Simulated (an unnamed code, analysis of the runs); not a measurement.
# Scatterers in a linear Cu chain, part 4 of 5

Which defect blocks the current most, and in which spin?

unnamed code; DFT PBEsol, plane waves, PAW; relaxation of a chain's period (the session's first sound run).

So far, conductance of the junction (G₀): step 5 (the open system, 13 atoms, spin collinear) 0.702. Also absolute moment (μB): step 4 (relaxing the junction, 13 atoms, spin collinear) 10.6; step 5 10.6.

### Step 7. Relaxation of the scattering region, 13 atoms, spin none

This step: DFT PBEsol, plane waves, PAW; relaxation of a junction in a chain, ends held (unnamed code).

System of this step: linear Cu chain, one Cu replaced by Tl. The cell holds 13 atoms: 12 Cu and 1 Tl. Cell: a = 7.500 Å, b = 7.500 Å, c = 29.553 Å, α = 90.0°, β = 90.0°, γ = 90.0°. Regions: held atoms, 7 atoms (7 Cu); free atoms, 6 atoms (5 Cu and 1 Tl). Vacuum lies along a and b. The structure's axis is c.

6 atoms at the defect are free to relax, while 7 stay where the perfect chain has them, so that the ends still repeat as a lead.

File input.yaml:

```yaml
crystal:
  lattice:
    - [7.5, 0.0, 0.0]
    - [0.0, 7.5, 0.0]
    - [0.0, 0.0, 29.5527990335]
  atoms:
    - { symbol: Cu, position: [0.5, 0.5, 0.0] }
    - { symbol: Cu, position: [0.5, 0.5, 0.076313998] }
    - { symbol: Cu, position: [0.5, 0.5, 0.152627995] }
    - { symbol: Cu, position: [0.5, 0.5, 0.228941993] }
    - { symbol: Cu, position: [0.5, 0.5, 0.30525599] }
    - { symbol: Cu, position: [0.5, 0.5, 0.381569988] }
    - { symbol: Tl, position: [0.5, 0.5, 0.461843001] }
    - { symbol: Cu, position: [0.5, 0.5, 0.542116015] }
    - { symbol: Cu, position: [0.5, 0.5, 0.618430012] }
    - { symbol: Cu, position: [0.5, 0.5, 0.69474401] }
    - { symbol: Cu, position: [0.5, 0.5, 0.771058007] }
    - { symbol: Cu, position: [0.5, 0.5, 0.847372005] }
    - { symbol: Cu, position: [0.5, 0.5, 0.923686002] }
kpoints:
  mp_grid: { grid: [1, 1, 3] }
scf:
  occupations: { method: fermi_dirac, width: 0.05 }
hamiltonian:
  xc: pbesol
relax:
  constraints: [{ sites: [0, 1, 2, 3, 10, 11, 12] }]
  f_tol: 0.03
  max_steps: 40
```

The run is started by

```bash
$ dft run input.yaml --threads 4 --pin off --max-ram 8192MiB --backend cpu --events-out ev --progress --plain --runs-dir out
```

Numbers of over 12 decimals in the logs are rounded to 6 here.

The program printed:

```text
Warning: crystal.symmetry: narrowed to the stabiliser of the relax constraints — unitary ops 16 → 8; lowered at sites 3, 9 (the operations that carried what is held of a site onto what its image site leaves free; the constrained walk keeps no symmetry that its constraints do not admit)
[...]
Crystal: 13 atoms, lattice volume = 1662.345 Å³
Basis set: ecut = 420 eV, 32563 PW (Γ), exchange–correlation on 108×108×400 points (8 copies of the dense FFT grid, shifted against one another)
Bands: 145, of which v1, the nominal top of the filled ones, is band 121 counted from 1 (120 counted from 0)
Symmetry: 8 space group operations
k-points: 2 of 3 (time reversal used)
[...]
SCF iter   1: F=—  HF=-90332.123155 eV  |F-HF|=—  |Δ(HF+E_count)|=         —  Δρ=2.47e-3  dr2=1.80e-1  ethr=1.77e-3  ⟨swp⟩=8.0  Hψ=1299  notcnv=0  defer=4
[...]
SCF iter  11: F=-90332.134603 eV  HF=-90332.134615 eV  |F-HF|=1.19e-5  |Δ(HF+E_count)|=   5.07e-6  Δρ=2.84e-5  dr2=2.03e-5  ethr=9.34e-9  ⟨swp⟩=2.5  Hψ=838  notcnv=0
SCF 1 converged in 11 iterations: F = -90332.134603 eV  dr2 = 2.03e-5
[...]
relax step   1: F+E_penalty+E_count = -90332.13460292 eV  Δ(F+E_penalty+E_count) = +0.000e0 eV  max|allowed force component| = 7.872e-1 eV/Å  Δτ_max = 0.0000 Å  (11 SCF iters, dr2 threshold 2.25e-5 eV, accepted)
[...]
SCF iter   6: F=-90332.184465 eV  HF=-90332.184499 eV  |F-HF|=3.40e-5  |Δ(HF+E_count)|=   8.94e-5  Δρ=5.13e-5  dr2=3.76e-5  ethr=1.61e-8  ⟨swp⟩=3.0  Hψ=1115  notcnv=0
SCF 2 converged in 6 iterations: F = -90332.184465 eV  dr2 = 3.76e-5
relax step   2: F+E_penalty+E_count = -90332.18446479 eV  Δ(F+E_penalty+E_count) = -4.986e-2 eV  max|allowed force component| = 2.375e-1 eV/Å  Δτ_max = 0.0593 Å  (6 SCF iters, dr2 threshold 3.87e-5 eV, accepted)
SCF iter   1: F=—  HF=-90332.191762 eV  |F-HF|=—  |Δ(HF+E_count)|=         —  Δρ=5.36e-4  dr2=3.15e-3  ethr=1.28e-5  ⟨swp⟩=4.0  Hψ=630  notcnv=0  defer=26
[...]
SCF iter   8: F=-90332.190018 eV  HF=-90332.190019 eV  |F-HF|=1.29e-6  |Δ(HF+E_count)|=   1.43e-6  Δρ=1.09e-5  dr2=2.51e-6  ethr=1.46e-9  ⟨swp⟩=2.5  Hψ=908  notcnv=0
SCF 3 converged in 8 iterations: F = -90332.190018 eV  dr2 = 2.51e-6
relax step   3: F+E_penalty+E_count = -90332.19001821 eV  Δ(F+E_penalty+E_count) = -5.553e-3 eV  max|allowed force component| = 1.597e-2 eV/Å  Δτ_max = 0.0271 Å  (8 SCF iters, dr2 threshold 3.53e-6 eV, accepted)
[...]
SCF iter   5: F=-90332.190021 eV  HF=-90332.190021 eV  |F-HF|=1.96e-8  |Δ(HF+E_count)|=   3.39e-9  Δρ=1.96e-6  dr2=6.12e-8  ethr=4.15e-11  ⟨swp⟩=3.0  Hψ=936  notcnv=0
SCF 4 converged in 5 iterations: F = -90332.190021 eV  dr2 = 6.12e-8
relax step   4: F+E_penalty+E_count = -90332.19002058 eV  Δ(F+E_penalty+E_count) = -2.368e-6 eV  max|allowed force component| = 1.586e-2 eV/Å  Δτ_max = 0.0000 Å  (5 SCF iters, accepted)
SCF converged after 5 iterations
Free energy (F): -90332.190021 eV
[...]
Internal energy: -90332.067259 eV  (E = F + TS)
E sigma→0 (E₀):  -90332.128640 eV
Entropy (-TS):   -0.122762 eV (-9.443 meV/atom)
Fermi energy:    -2.878375 eV
[...]
--- Forces (eV/Å), atoms counted from 1 ---
  atom   1  Cu    -0.00000000     0.00000000     0.01166222
  atom   2  Cu    -0.00000000     0.00000000    -0.01877940
  atom   3  Cu     0.00000000     0.00000000    -0.00396079
  atom   4  Cu     0.00000000     0.00000000    -0.22644208
  atom   5  Cu    -0.00000000     0.00000000     0.00301589
  atom   6  Cu     0.00000000     0.00000000    -0.01585891
  atom   7  Tl     0.00000000     0.00000000     0.00146445
  atom   8  Cu    -0.00000000     0.00000000     0.01557824
  atom   9  Cu     0.00000000     0.00000000    -0.00641406
  atom  10  Cu     0.00000000     0.00000000     0.01110328
  atom  11  Cu    -0.00000000     0.00000000     0.21417299
  atom  12  Cu    -0.00000000     0.00000000     0.02720682
  atom  13  Cu    -0.00000000     0.00000000    -0.01280719
  max |Σ_I F_I| component: 5.85e-5 eV/Å
--- Relaxed structure (4 steps of the walk, 4 accepted, 0 SCFs on fresh bases) ---
  F+E_penalty+E_count = -90332.19002058 eV   max|allowed force component| = 1.586e-2 eV/Å
  atoms:
    - { symbol: Cu, position: [0.5, 0.5, 2.3076924025546325e-10] }
    - { symbol: Cu, position: [0.5, 0.5, 0.076314] }
    - { symbol: Cu, position: [0.5, 0.5, 0.152628] }
    - { symbol: Cu, position: [0.5, 0.5, 0.228942] }
    - { symbol: Cu, position: [0.5, 0.5, 0.304337] }
    - { symbol: Cu, position: [0.5, 0.5, 0.379722] }
    - { symbol: Tl, position: [0.5, 0.5, 0.462375] }
    - { symbol: Cu, position: [0.5, 0.5, 0.545039] }
    - { symbol: Cu, position: [0.5, 0.5, 0.620425] }
    - { symbol: Cu, position: [0.5, 0.5, 0.695848] }
    - { symbol: Cu, position: [0.5, 0.5, 0.771058] }
    - { symbol: Cu, position: [0.5, 0.5, 0.847372] }
    - { symbol: Cu, position: [0.5, 0.5, 0.923686] }
```

It took 29 s on 4 threads of Intel Xeon Platinum 8375C at 2.90GHz (Ice Lake), shared host; peak memory 2.3 GiB; 1.8 min of CPU time.

Relaxation path:

| step | energy less that of the first step (eV) | largest force component (eV/Å) |
| --- | --- | --- |
| 1 | 0.0000 | 0.7872 |
| 2 | -0.0499 | 0.2375 |
| 3 | -0.0554 | 0.0160 |
| 4 | -0.0554 | 0.0159 |

The atoms that moved most (Å):

```csv
atom,dx,dy,dz,length
Cu8,0.000,0.000,0.086,0.086
Cu9,0.000,0.000,0.059,0.059
Cu6,0.000,0.000,-0.055,0.055
Cu10,0.000,0.000,0.033,0.033
Cu5,0.000,0.000,-0.027,0.027
Tl7,0.000,0.000,0.016,0.016
```

This step gave:

- energy at zero smearing: -90332.1286 eV

The largest force component on a free atom ends at 0.016 eV/Å, under the limit of 0.03. Tl ends nearest to Cu at 2.44 Å and Cu at 2.44 Å.

### Step 8. Transmission between the leads, 13 atoms, spin none

This step: DFT PBEsol, plane waves, PAW; transmission of a junction in a chain (unnamed code).

The transmission is computed for this geometry, without spin, unlike the transmission run before.

File input.yaml:

```yaml
crystal:
  lattice:
    - [7.5, 0.0, 0.0]
    - [0.0, 7.5, 0.0]
    - [0.0, 0.0, 29.5527990335]
  atoms:
    - { symbol: Cu, position: [0.5, 0.5, 2.0e-10] }
    - { symbol: Cu, position: [0.5, 0.5, 0.0763139977] }
    - { symbol: Cu, position: [0.5, 0.5, 0.1526279952] }
    - { symbol: Cu, position: [0.5, 0.5, 0.2289419927] }
    - { symbol: Cu, position: [0.5, 0.5, 0.304337] }
    - { symbol: Cu, position: [0.5, 0.5, 0.3797217356] }
    - { symbol: Tl, position: [0.5, 0.5, 0.4623746024] }
    - { symbol: Cu, position: [0.5, 0.5, 0.5450385947] }
    - { symbol: Cu, position: [0.5, 0.5, 0.6204250455] }
    - { symbol: Cu, position: [0.5, 0.5, 0.695848224] }
    - { symbol: Cu, position: [0.5, 0.5, 0.7710580072] }
    - { symbol: Cu, position: [0.5, 0.5, 0.8473720047] }
    - { symbol: Cu, position: [0.5, 0.5, 0.9236860022] }
kpoints:
  mp_grid: { grid: [1, 1, 5] }
scf:
  occupations: { method: fermi_dirac, width: 0.05 }
hamiltonian:
  xc: pbesol
output:
  transmission:
    e_range: [-2, 2]
    de: 0.035
    kmesh: [1, 1]
    reduced_basis: true
    leads: [[12, 0]]
  dos: { projected: true, e_range: [-4, 3] }
  write_potential: true
  write_density: true
  volumetric_format: npy
```

The program printed:

```text
[...]
Crystal: 13 atoms, lattice volume = 1662.345 Å³
Basis set: ecut = 420 eV, 32563 PW (Γ)
Bands: 145, of which v1, the nominal top of the filled ones, is band 121 counted from 1 (120 counted from 0)
Symmetry: 8 space group operations
[...]
k-points: 3 of 5 (time reversal used)
[...]
SCF iter   1: F=—  HF=-90332.172194 eV  |F-HF|=—  |Δ(HF+E_count)|=         —  Δρ=2.78e-3  dr2=1.47e-1  ethr=1.77e-3  ⟨swp⟩=8.0  Hψ=1900  notcnv=0  defer=6
[...]
SCF iter  16: F=-90332.189765 eV  HF=-90332.189765 eV  |F-HF|=2.13e-8  |Δ(HF+E_count)|=   1.69e-8  Δρ=1.94e-6  dr2=7.44e-8  ethr=4.15e-11  ⟨swp⟩=10.0  Hψ=1609  notcnv=0
SCF 1 converged in 16 iterations: F = -90332.189765 eV  dr2 = 7.44e-8
[...]
transmission: 37 of 222 steps passed
transmission: 74 of 222 steps passed
[...]
transmission: 222 of 222 steps passed
[...]
SCF converged after 16 iterations
Free energy (F): -90332.189765 eV
[...]
Internal energy: -90332.058802 eV  (E = F + TS)
E sigma→0 (E₀):  -90332.124284 eV
Entropy (-TS):   -0.130962 eV (-10.074 meV/atom)
Fermi energy:    -2.900610 eV
[...]
--- Band table (eV) ---
  k-point 0: bands = [... 117 lower, -3.0547, -3.0071, -3.0071, -2.8109, -2.7624, -1.6103, -1.6103, -1.4647, ... 20 higher]
  k-point 1: bands = [... 117 lower, -3.0552, -3.0090, -3.0090, -2.9806, -2.5581, -1.6957, -1.6103, -1.6103, ... 20 higher]
  k-point 2: bands = [... 117 lower, -3.1316, -3.0531, -3.0124, -3.0124, -2.3060, -1.9915, -1.6103, -1.6103, ... 20 higher]
--- Transmission ---
  basis      : 497 plane waves across, 37 finite elements along
  points     : 1, standing for a mesh of 1 x 1
[...]
filled         : 46.0 meV over the level at which it is neutral
    channels       : 1.000000e0 a spin
[...]
junction   : crystal 0 to crystal 0, 0.43 to 27.73 Å
    transmission   : 9.823633e-1 a spin
    error estimate : 3.666224e-5 a spin from the reduction of the transverse basis, at the most 1.017143e-3 at -0.915000 eV
    conductance    : 1.3538e14 S/m² at 300 K (1.3727e14 on every other energy)
[...]
resistance     : 8.2914e-4 Ω µm² beyond half of each lead's own
```

Elapsed: 49 s, on 4 threads; peak memory 3.3 GiB.

Numbers from this step:

| Item | Value |
| --- | --- |
| energy at zero smearing | -90332.1243 eV |
| transmission at the energy nearest the Fermi level, one spin | 0.9824 |
| step of the lead's Hamiltonian | 5 meV |
| conductance of the junction | 0.9828 G₀ |

Transmission, one spin against energy, zero at the Fermi level:

```csv
energy (eV),"transmission, one spin"
-2.000,0.826
-1.790,0.745
-1.615,0.480
-1.405,0.106
-1.195,0.794
-0.985,1.08
-0.810,1.06
-0.600,1.03
-0.390,1.03
-0.215,1.02
-0.005,0.982
0.205,0.975
0.415,0.960
0.590,0.944
0.800,0.922
1.010,0.899
1.185,0.878
1.395,0.850
1.605,0.820
1.815,0.786
```

Open channels of the lead, one spin against energy, zero at the Fermi level:

energy (eV), open channels of the lead, one spin and a bar from the least value:
```
   -2.000       1.00 
   -1.790       3.00 ############
   -1.615       3.00 ############
   -1.405       3.00 ############
   -1.195       3.00 ############
   -0.985       4.00 ##################
   -0.810       6.00 ##############################
   -0.600       6.00 ##############################
   -0.390       4.00 ##################
   -0.215       4.00 ##################
   -0.005       1.00 
    0.205       1.00 
    0.415       1.00 
    0.590       1.00 
    0.800       1.00 
    1.010       1.00 
    1.185       1.00 
    1.395       1.00 
    1.605       1.00 
    1.815       1.00
```

Projected DOS an atom over height of the atomic layer and energy from the Fermi level. Layers: Cu Cu Cu Cu Cu Cu Tl Cu Cu Cu Cu Cu Cu (hydrogen named only where alone); broadened by a Gaussian of 0.15 eV, since few k-points sample the long cell.

Ten even steps from '0' (0.0 states/eV) to '9' (12.5 states/eV), each cell a mean:
```
0000005000000
0000004000000
0000000000000
0000000000000
0000000000000
0000000000000
2232100012322
4455400035444
7777800086677
6665810186666
3332320233333
1212290922121
2222160602222
2211130311222
0000140410000
0000010100000
0000000000000
0000000000000
0000000000000
0000000000000
0000000000000
0000000000000
```
Columns: height of the atomic layer (Å) from 5.9e-9 to 27.3; rows upwards: energy from the Fermi level (eV) from -3.98 to 1.47.

The conductance is 0.983 G₀, with 1 channel a spin open in the lead. The lead's Hamiltonian steps by 5.0 meV, which the program lets pass, though it counts in the error estimate.

### Step 9. Landauer integrals, 13 atoms (run 2)

This step: Landauer integrals over the computed T(E), interpolated linearly between its energies (analysis of the runs above).

Numbers from this step:

```yaml
conductance_at_300_k_interpolated_from_t_e: 0.9827 G₀
thermopower_at_300_k: 0.3858 μV/K
lorenz_number_over_l0: 1.003
```

T(E) held rigid; rough near sharp steps of T(E). Conductance at 300 K against shift of the leads' level:

```csv
shift of the leads' level (eV),conductance at 300 K (G₀)
-1.65,0.552
-1.55,0.318
-1.45,0.150
-1.40,0.144
-1.30,0.335
-1.20,0.766
-1.10,1.04
-1.05,1.06
-0.95,1.08
-0.85,1.06
-0.75,1.05
-0.65,1.03
-0.60,1.03
-0.50,1.03
-0.40,1.03
-0.30,1.02
-0.20,1.02
-0.15,1.01
-0.05,0.987
0.05,0.981
0.15,0.977
0.20,0.975
0.30,0.969
0.40,0.961
0.50,0.952
0.60,0.943
0.65,0.938
0.75,0.927
0.85,0.917
0.95,0.905
1.05,0.894
1.10,0.888
1.20,0.876
1.30,0.863
1.40,0.849
1.45,0.843
1.55,0.828
1.65,0.813
```

T(E) held rigid; rough near sharp steps of T(E). Thermopower at 300 K against shift of the leads' level:

shift of the leads' level (eV), thermopower at 300 K (μV/K) and a bar from the least value:
```
    -1.65       27.4 ########################
    -1.55       51.5 ##############################
    -1.40      -28.1 ##########
    -1.30      -69.9 
    -1.20      -42.9 #######
    -1.10       -6.7 ################
    -0.95        0.2 #################
    -0.85        1.2 ##################
    -0.75        1.0 ##################
    -0.65        0.5 #################
    -0.50        0.2 #################
    -0.40        0.1 #################
    -0.30        0.1 #################
    -0.15        1.5 ##################
    -0.05        1.1 ##################
     0.05        0.2 #################
     0.15        0.4 #################
     0.30        0.5 #################
     0.40        0.6 #################
     0.50        0.7 #################
     0.65        0.8 #################
     0.75        0.8 #################
     0.85        0.9 #################
     0.95        0.9 #################
     1.10        1.0 ##################
     1.20        1.0 ##################
     1.30        1.1 ##################
     1.40        1.2 ##################
     1.55        1.3 ##################
     1.65        1.4 ##################
```

The two levels move by half the bias each and T(E) is held rigid. The current from the zero-bias T(E) by bias:

```
bias (V)  current from the zero-bias T(E) (μA)
   0.000                                     0
   0.100                                  7.62
   0.200                                  15.3
   0.300                                  22.9
   0.400                                  30.7
   0.500                                  38.4
   0.600                                  46.1
   0.700                                  53.8
   0.800                                  61.5
   0.900                                  69.2
   1.000                                  76.9
   1.100                                  84.6
   1.200                                  92.2
   1.300                                  99.9
   1.400                                   108
   1.500                                   115
   1.600                                   123
   1.700                                   130
   1.800                                   138
   1.900                                   146
   2.000                                   154
```

The thermopower is 0.386 μV/K. The Lorenz ratio is 1.00, where the Wiedemann-Franz law gives 1. Moving the level by up to 0.1 eV either way gives 0.24 to 2.0 μV/K.

[end of part 4 of 5]

[Logs are printed without paths, hosts, clocks, repeated set-up lines and the standing remarks that a program may print on its own settings, such as how far it seeks lower states.]

[Hosts, paths, dates, database ids (printed as entryN), source tags and the programs' standing remarks are cut or masked in the printed files.]
